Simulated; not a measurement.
# Y on Pt(100): change of the work function, part 4 of 4

Wanted: Δφ(θ) for Y/Pt(100), starting from the hollow site.

unnamed code; plane-wave DFT, PBE, unnamed-code PAW (the session's first sound run).

So far, work function, upper face (eV): step 2 (the clean slab, PBE) 5.65; step 3 (adsorbate added, coverage 0.25 ML, PBE) 2.07; step 4 (the covered slab, coverage 0.5 ML, PBE) 3.01; step 6 (the 0.25 ML cell at another level of theory, cutoff 420 eV, functional PBEsol) 2.07.

## Step 7: The 0.25 ML cell at another level of theory, cutoff 900 eV, functional PBE

This step: plane-wave DFT, PBE, JTH PAW (unnamed code).

The geometry is kept and the functional is PBE; other changes against the main runs: JTH PAW files and cutoff 420 → 900.

File input.yaml:

```yaml
crystal:
  lattice:
    - [5.5437171646, 0.0, 0.0]
    - [0.0, 5.5437171646, 0.0]
    - [0.0, 0.0, 26.732727535]
  atoms:
    - { symbol: Pt, position: [0.25, 0.25, 0.3366659832] }
    - { symbol: Pt, position: [0.0, 0.0, 0.4099843529] }
    - { symbol: Pt, position: [0.25, 0.25, 0.486702202] }
    - { symbol: Pt, position: [-0.005403842, -0.005403842, 0.5625846754] }
    - { symbol: Pt, position: [0.25, 0.75, 0.3366659832] }
    - { symbol: Pt, position: [0.0, 0.5, 0.4099843529] }
    - { symbol: Pt, position: [0.25, 0.75, 0.4856683785] }
    - { symbol: Pt, position: [-0.005403842, 0.505403842, 0.5625846754] }
    - { symbol: Pt, position: [0.75, 0.25, 0.3366659832] }
    - { symbol: Pt, position: [0.5, 0.0, 0.4099843529] }
    - { symbol: Pt, position: [0.75, 0.25, 0.4856683785] }
    - { symbol: Pt, position: [0.505403842, -0.005403842, 0.5625846754] }
    - { symbol: Pt, position: [0.75, 0.75, 0.3366659832] }
    - { symbol: Pt, position: [0.5, 0.5, 0.4099843529] }
    - { symbol: Pt, position: [0.75, 0.75, 0.4841460216] }
    - { symbol: Pt, position: [0.505403842, 0.505403842, 0.5625846754] }
    - { symbol: "Y", position: [0.25, 0.25, 0.6305358101] }
kpoints:
  mp_grid: { grid: [6, 6, 1] }
hamiltonian:
  xc: pbe
  pseudopotentials: { kind: paw, source: jth }
scf:
  occupations: { method: fermi_dirac, width: 0.1 }
  convergence: { dr2_threshold: 1.0e-08 }
efield:
  axis: 3
  dipole_correction: true
  ramp_position: 0.97
  ramp_width: 0.06
output:
  write_potential: true
  write_density: true
  volumetric_format: npy
```

Command:

```
dft run input.yaml --threads 4 --pin off --max-ram 12288MiB --backend cpu --events-out ev --progress --plain --runs-dir out
```

Numbers of over 12 decimals in the logs are rounded to 6 here.

The log of the run:

```text
Warning: <dir> the checks of this Pt dataset prove no rule for summing its radial tables, as where they were carried onto another mesh than they were made on, and Gregory's rule is taken, under which a leading mesh point left out moves its sums only by what lay on the interval it spanned. That does not make them correct, and they differ from Quantum ESPRESSO's on this file; a re-export a fraction of a mesh step off can move them. hamiltonian.pseudopotentials.radial_quadrature: simpson_from_first_knot sums it by `pw.x`'s rule; on a PAW file no value gives `pw.x`'s numbers. What more to know: hamiltonian.pseudopotentials.radial_quadrature, in the input reference
Warning: <dir> the checks of this Y dataset prove no rule for summing its radial tables, as where they were carried onto another mesh than they were made on, and Gregory's rule is taken, under which a leading mesh point left out moves its sums only by what lay on the interval it spanned. That does not make them correct, and they differ from Quantum ESPRESSO's on this file; a re-export a fraction of a mesh step off can move them. hamiltonian.pseudopotentials.radial_quadrature: simpson_from_first_knot sums it by `pw.x`'s rule; on a PAW file no value gives `pw.x`'s numbers. What more to know: hamiltonian.pseudopotentials.radial_quadrature, in the input reference
Warning: basis.ecutrho_ratio 4 (ecutrho = 3600 eV, dense FFT grid 60×60×270): the grid does not resolve the core-correction charge of Y (measure 0.17 e/Å^2.5); warned from 0.08. The energy and each atom's force then go with where the atoms sit on the grid: [figures from the program's tests cut] If this deck is also warned that a cutoff or its ratio is below what is recommended, mend that before anything below. First try basis.xc_grid, which is 1 on this run (the dense grid itself), where it is not refused (2, then 3). Above 1 the core-correction charge is laid on the exchange–correlation grid, and this warning is never given, whether or not the level is enough: [rest of the remark cut]
[...]
Crystal: 17 atoms, lattice volume = 821.572 Å³
Basis set: ecut = 900 eV, 50379 PW (Γ)
Bands: 103, of which v1, the nominal top of the filled ones, is band 86 counted from 1 (85 counted from 0)
Symmetry: 8 space group operations
[...]
k-points: 10 of 36
[...]
SCF iter   1: F=—  HF=-166525.887578 eV  |F-HF|=—  |Δ(HF+E_count)|=         —  Δρ=4.68e-2  dr2=3.56e1  ethr=3.10e-3  p=-0.000 e·Å  D=-6.37e-8 V/Å  ΔV_dip=0.00 eV  dr2_dipole=1.12e0  V_vac-E_F(+/−)=4.80/4.80 eV  ⟨swp⟩=9.1  Hψ=7406  notcnv=0
[...]
SCF iter  16: F=-166519.443722 eV  HF=-166519.443722 eV  |F-HF|=3.29e-9  |Δ(HF+E_count)|=   1.46e-9  Δρ=3.78e-7  dr2=3.21e-9  ethr=5.85e-12  p=0.612 e·Å  D=1.35e-1 V/Å  ΔV_dip=-3.60 eV  dr2_dipole=3.33e-10  V_vac-E_F(+/−)=2.07/5.67 eV  ⟨swp⟩=14.9  Hψ=4009  notcnv=0
SCF 1 converged in 16 iterations: F = -166519.443722 eV  dr2 = 3.21e-9
[...]
SCF converged after 16 iterations
Free energy (F): -166519.443722 eV
[...]
Internal energy: -166518.618995 eV  (E = F + TS)
E sigma→0 (E₀):  -166519.031358 eV
Entropy (-TS):   -0.824728 eV (-48.513 meV/atom)
Fermi energy:    3.005261 eV
Dipole field:    D = 0.134709 V/Å  (p = 0.611620 e·Å, saw-weighted, corrected)
Work function:   Φ+ = 2.0685 eV   Φ− = 5.6697 eV
[...]
--- Band table (eV; the first three rows and the last of 10) ---
  k-point 0: bands = [... 82 lower, 3.1653, 3.1653, 3.5486, 3.5693, 3.6391, 3.7546, 3.9285, 3.9285, ... 13 higher]
  k-point 1: bands = [... 82 lower, 2.9949, 3.0767, 3.1778, 3.2271, 3.2427, 3.4359, 3.5486, 3.6859, ... 13 higher]
  k-point 2: bands = [... 82 lower, 2.8815, 2.9107, 2.9972, 3.0252, 3.1011, 3.2530, 3.2605, 3.3406, ... 13 higher]
  k-point 9: bands = [... 82 lower, 2.0882, 2.0882, 2.7822, 2.9265, 2.9265, 2.9919, 3.0064, 3.0391, ... 13 higher]
```

It took 1.7 min on 4 threads of Intel Xeon 6975P-C (Granite Rapids), shared host; peak memory 6.7 GiB.

Numbers from this step:

```yaml
energy_at_zero_smearing: -166519.0314 eV
work_function_upper_face: 2.069 eV
work_function_lower_face: 5.670 eV
dipole_along_the_normal: 0.6116 e·Å
step_between_the_vacuum_levels: -3.601 eV
```

The work function comes to 2.07 eV, +0.00 eV from the first level.

## Step 8: The 0.25 ML cell at another level of theory, cutoff 500 eV, functional r2SCAN

This step: plane-wave DFT, r2SCAN, unnamed-code PAW (unnamed code).

The geometry is kept and the functional is r2SCAN; other changes against the main runs: cutoff 420 → 500.

Edit input.yaml of step 7 so:

```diff
@@ -26,4 +26,3 @@
 hamiltonian:
-  xc: pbe
-  pseudopotentials: { kind: paw, source: jth }
+  xc: r2scan
 scf:
```

The log of the run:

```text
[...]
Crystal: 17 atoms, lattice volume = 821.572 Å³
Basis set: ecut = 500 eV, 20853 PW (Γ), exchange–correlation on 180×180×800 points (64 copies of the dense FFT grid, shifted against one another)
Bands: 180, of which v1, the nominal top of the filled ones, is band 150 counted from 1 (149 counted from 0)
Symmetry: 8 space group operations
[...]
k-point 0: bands = [... 146 lower, 4.7445, 4.7445, 5.1638, 5.1860, 5.2717, 5.4285, 5.6435, 5.6446, ... 26 higher]
  k-point 1: bands = [... 146 lower, 4.5127, 4.6668, 4.7761, 4.8165, 4.8363, 5.0502, 5.1893, 5.3319, ... 26 higher]
  k-point 2: bands = [... 146 lower, 4.4309, 4.4435, 4.5638, 4.5780, 4.6871, 4.8252, 4.8667, 4.9566, ... 26 higher]
  k-point 9: bands = [... 146 lower, 3.5798, 3.5798, 4.3271, 4.4884, 4.4884, 4.5751, 4.5816, 4.6215, ... 26 higher]
[key lines of the parts left out:]
SCF converged after 15 iterations
Free energy (F): -204444.256208 eV
Fermi energy:    4.572706 eV
Dipole field:    D = 0.141240 V/Å  (p = 0.641269 e·Å, saw-weighted, corrected)
Work function:   Φ+ = 1.9647 eV   Φ− = 5.7404 eV
```

The job ended after 82 s (4 threads; peak memory 5.5 GiB).

The work function comes to 1.96 eV, -0.10 eV from the first level.

## Step 9: Comparing the runs

Times are for 4 threads of Intel Xeon 6975P-C (Granite Rapids), shared host. Results by setting:

```csv
no.,functional,"work function, upper face (eV)",dipole along the normal (e·Å),time,memory (GiB)
1,pbesol,2.075,0.6309,43 s,3.5
2,pbe,2.069,0.6116,1.7 min,6.7
3,r2scan,1.965,0.6413,82 s,5.5
```

## Step 10: A changed input

This step: plane-wave DFT, PBE, unnamed-code PAW, but for the change named below (unnamed code).

System of this step: Pt(100). The cell holds 4 atoms: 4 Pt. Its edges and angles: a = 2.772 Å, b = 2.772 Å, c = 23.880 Å, α = 90.0°, β = 90.0°, γ = 90.0°. Vacuum lies along c.

A run with a changed input: it repeats the earlier run at 0 ML with relax.f_tol from 0.02 to 0.05, relax.max_displacement to 0.05 and hamiltonian.dispersion to d3bj.

input.yaml, the sections that differ from step 8:

```yaml
crystal:
  lattice:
    - [2.7718585823, 0.0, 0.0]
    - [0.0, 2.7718585823, 0.0]
    - [0.0, 0.0, 23.88]
  atoms:
    - { symbol: Pt, position: [0.5, 0.5, 0.3768844221] }
    - { symbol: Pt, position: [0.0, 0.0, 0.458961474] }
    - { symbol: Pt, position: [0.5, 0.5, 0.541038526] }
    - { symbol: Pt, position: [0.0, 0.0, 0.6231155779] }
kpoints:
  mp_grid: { grid: [11, 11, 1] }
hamiltonian:
  xc: pbe
  dispersion: d3bj
relax:
  f_tol: 0.05
  max_steps: 60
  constraints: [{ sites: [0, 1] }]
  max_displacement: 0.05
# scf, efield, output: as in step 8
```

The log of the run:

```text
[...]
Crystal: 4 atoms, lattice volume = 183.475 Å³
Basis set: ecut = 420 eV, 3659 PW (Γ), exchange–correlation on 40×40×320 points (8 copies of the dense FFT grid, shifted against one another)
Bands: 44, of which v1, the nominal top of the filled ones, is band 36 counted from 1 (35 counted from 0)
Symmetry: 8 space group operations
k-points: 21 of 121
[...]
SCF iter   1: F=—  HF=-50092.639717 eV  |F-HF|=—  |Δ(HF+E_count)|=         —  Δρ=7.64e-3  dr2=5.63e-1  ethr=1.77e-3  p=0.000 e·Å  D=1.88e-13 V/Å  ΔV_dip=-0.00 eV  dr2_dipole=2.03e-7  V_vac-E_F(+/−)=5.20/5.20 eV  ⟨swp⟩=8.1  Hψ=4193  notcnv=0  defer=7
[...]
SCF iter   9: F=-50092.613541 eV  HF=-50092.613541 eV  |F-HF|=6.92e-9  |Δ(HF+E_count)|=   4.65e-8  Δρ=1.32e-6  dr2=4.67e-9  ethr=1.39e-11  p=0.000 e·Å  D=9.68e-9 V/Å  ΔV_dip=-0.00 eV  dr2_dipole=1.25e-13  V_vac-E_F(+/−)=5.64/5.64 eV  ⟨swp⟩=8.6  Hψ=7131  notcnv=0
SCF 1 converged in 9 iterations: F = -50092.613541 eV  dr2 = 4.67e-9
[...]
relax step   1: F+E_penalty+E_count = -50092.61354111 eV  Δ(F+E_penalty+E_count) = +0.000e0 eV  max|allowed force component| = 1.325e-1 eV/Å  Δτ_max = 0.0000 Å  (9 SCF iters, accepted)
[...]
SCF iter   8: F=-50092.613050 eV  HF=-50092.613050 eV  |F-HF|=2.45e-8  |Δ(HF+E_count)|=   2.89e-7  Δρ=2.38e-6  dr2=9.43e-9  ethr=1.39e-11  p=0.000 e·Å  D=3.68e-4 V/Å  ΔV_dip=-0.01 eV  dr2_dipole=7.43e-11  V_vac-E_F(+/−)=5.63/5.63 eV  ⟨swp⟩=9.6  Hψ=7470  notcnv=0
SCF 2 converged in 8 iterations: F = -50092.613050 eV  dr2 = 9.43e-9
[...]
relax step   2: F+E_penalty+E_count = -50092.61304955 eV  Δ(F+E_penalty+E_count) = +4.916e-4 eV  max|allowed force component| = 1.615e-1 eV/Å  Δτ_max = 0.0370 Å  (8 SCF iters, rejected (line search))
SCF iter   1: F=—  HF=-50092.615191 eV  |F-HF|=—  |Δ(HF+E_count)|=         —  Δρ=1.37e-3  dr2=2.54e-2  ethr=3.85e-4  p=0.000 e·Å  D=3.68e-4 V/Å  ΔV_dip=-0.01 eV  dr2_dipole=7.68e-3  V_vac-E_F(+/−)=5.63/5.64 eV  ⟨swp⟩=2.7  Hψ=1430  notcnv=0  defer=18
[...]
SCF iter   8: F=-50092.614719 eV  HF=-50092.614719 eV  |F-HF|=1.57e-8  |Δ(HF+E_count)|=   9.19e-8  Δρ=1.21e-6  dr2=1.99e-9  ethr=1.39e-11  p=0.000 e·Å  D=1.77e-4 V/Å  ΔV_dip=-0.00 eV  dr2_dipole=8.94e-12  V_vac-E_F(+/−)=5.63/5.64 eV  ⟨swp⟩=9.2  Hψ=7126  notcnv=0
SCF 3 converged in 8 iterations: F = -50092.614719 eV  dr2 = 1.99e-9
relax step   3: F+E_penalty+E_count = -50092.61471865 eV  Δ(F+E_penalty+E_count) = -1.178e-3 eV  max|allowed force component| = 4.617e-3 eV/Å  Δτ_max = 0.0174 Å  (8 SCF iters, accepted)
[...]
SCF converged after 8 iterations
Free energy (F): -50092.614719 eV
[...]
Internal energy: -50092.394362 eV  (E = F + TS)
E sigma→0 (E₀):  -50092.504540 eV
Entropy (-TS):   -0.220357 eV (-55.089 meV/atom)
Fermi energy:    3.875775 eV
Dipole field:    D = 0.000181 V/Å  (p = 0.000184 e·Å, saw-weighted, corrected)
Work function:   Φ+ = 5.6308 eV   Φ− = 5.6351 eV
[...]
--- Forces (eV/Å), atoms counted from 1 ---
  atom   1  Pt    -0.00000000     0.00000000     0.12692927
  atom   2  Pt    -0.00000000     0.00000000    -0.12672438
  atom   3  Pt     0.00000000     0.00000000    -0.00461655
  atom   4  Pt    -0.00000000     0.00000000     0.00442197
  max |Σ_I F_I| component: 1.03e-5 eV/Å
--- Band table (eV; the first three rows and the last of 21) ---
  k-point 0: bands = [... 32 lower, 3.1041, 3.1873, 3.1873, 3.8242, 4.0159, 4.1430, 4.1430, 4.1601, ... 4 higher]
  k-point 1: bands = [... 32 lower, 2.6672, 2.7102, 3.4748, 3.5575, 3.6195, 3.8908, 4.2121, 4.8175, ... 4 higher]
  k-point 2: bands = [... 32 lower, 2.3928, 2.4628, 3.3310, 3.3677, 3.5157, 3.8772, 4.1869, 5.8363, ... 4 higher]
  k-point 20: bands = [... 32 lower, 4.0553, 4.2082, 4.6749, 4.7829, 6.5536, 7.6994, 9.0937, 10.3782, ... 4 higher]
--- Relaxed structure (3 steps of the walk, 2 accepted, 0 SCFs on fresh bases) ---
  F+E_penalty+E_count = -50092.61471865 eV   max|allowed force component| = 4.617e-3 eV/Å
  atoms:
    - { symbol: Pt, position: [0.5, 0.5, 0.3768844221] }
    - { symbol: Pt, position: [0.0, 0.0, 0.458961474] }
    - { symbol: Pt, position: [0.5, 0.5, 0.541085] }
    - { symbol: Pt, position: [0, 0.0, 0.622388] }
```

The job ended after 8.3 s (4 threads; peak memory 0.59 GiB).

Relaxation path:

```csv
step,energy less that of the first step (eV),largest force component (eV/Å)
1,0.0000,0.1325
2,0.0005,0.1615
3,-0.0012,0.0046
```

Relaxation step 2 was tried and not accepted.

Forces are held to the 8 operations that the run works with; a distortion that breaks them can't arise in this run.

The atoms that moved most (Å):

```csv
atom,dx,dy,dz,length
Pt4,0.000,0.000,-0.017,0.017
```

The relaxed structure:

```cif
data_structure
_symmetry_space_group_name_H-M 'P 1'
_symmetry_Int_Tables_number 1
_cell_length_a 2.7719
_cell_length_b 2.7719
_cell_length_c 23.8800
_cell_angle_alpha 90.000
_cell_angle_beta 90.000
_cell_angle_gamma 90.000
_cell_volume 183.47
loop_
_atom_site_label
_atom_site_type_symbol
_atom_site_fract_x
_atom_site_fract_y
_atom_site_fract_z
_atom_site_occupancy
Pt1 Pt 0.50000 0.50000 0.37688 1
Pt2 Pt 0.00000 0.00000 0.45896 1
Pt3 Pt 0.50000 0.50000 0.54109 1
Pt4 Pt 0.00000 0.00000 0.62239 1
```

Numbers from this step:

```yaml
energy_at_zero_smearing: -50092.5045 eV
work_function_upper_face: 5.631 eV
dipole_along_the_normal: 1.84e-4 e·Å
```

```csv
quantity,this run,earlier run,difference
"work function, upper face (eV)",5.631,5.647,-0.016
dipole along the normal (e·Å),1.84e-4,-7.76e-5,2.6e-4
```

What moves beyond 0.01 in its unit (for the dipole 0.5 % and 5e-5 e·Å): dipole along the normal (+0.000261 e·Å) and work function, upper face (-0.0165 eV).

## Step 11: Summary of results

- work function of the clean face: 5.65 eV
- work function at 0.25 ML: 2.07 eV
- work function at 0.5 ML: 3.01 eV
- dipole per adsorbate at 0.25 ML, positive end outwards: 2.94 D

In words: Y lowers the work function of Pt(100) at the lowest coverage, by 3.58 eV: the adsorbate layer has its positive end outwards. The slab has 4 layers, at the tabulated experimental lattice constant, one starting site was run, and quantum-size effects of a slab this thin can reach one or two tenths of an eV. The main runs have no spin polarisation; a magnetic state could lie lower and would change these results.

[Logs are printed without paths, hosts, clocks, repeated set-up lines and the standing remarks that a program may print on its own settings, such as how far it seeks lower states.]

[Hosts, paths, dates, database ids (printed as entryN), source tags and the programs' standing remarks are cut or masked in the printed files.]

[Maps of the electrostatic potential energy from the unnamed code leave out the sawtooth potential of an applied field or a dipole correction, so their vacuum need not be flat; planar profiles and work functions include it.]
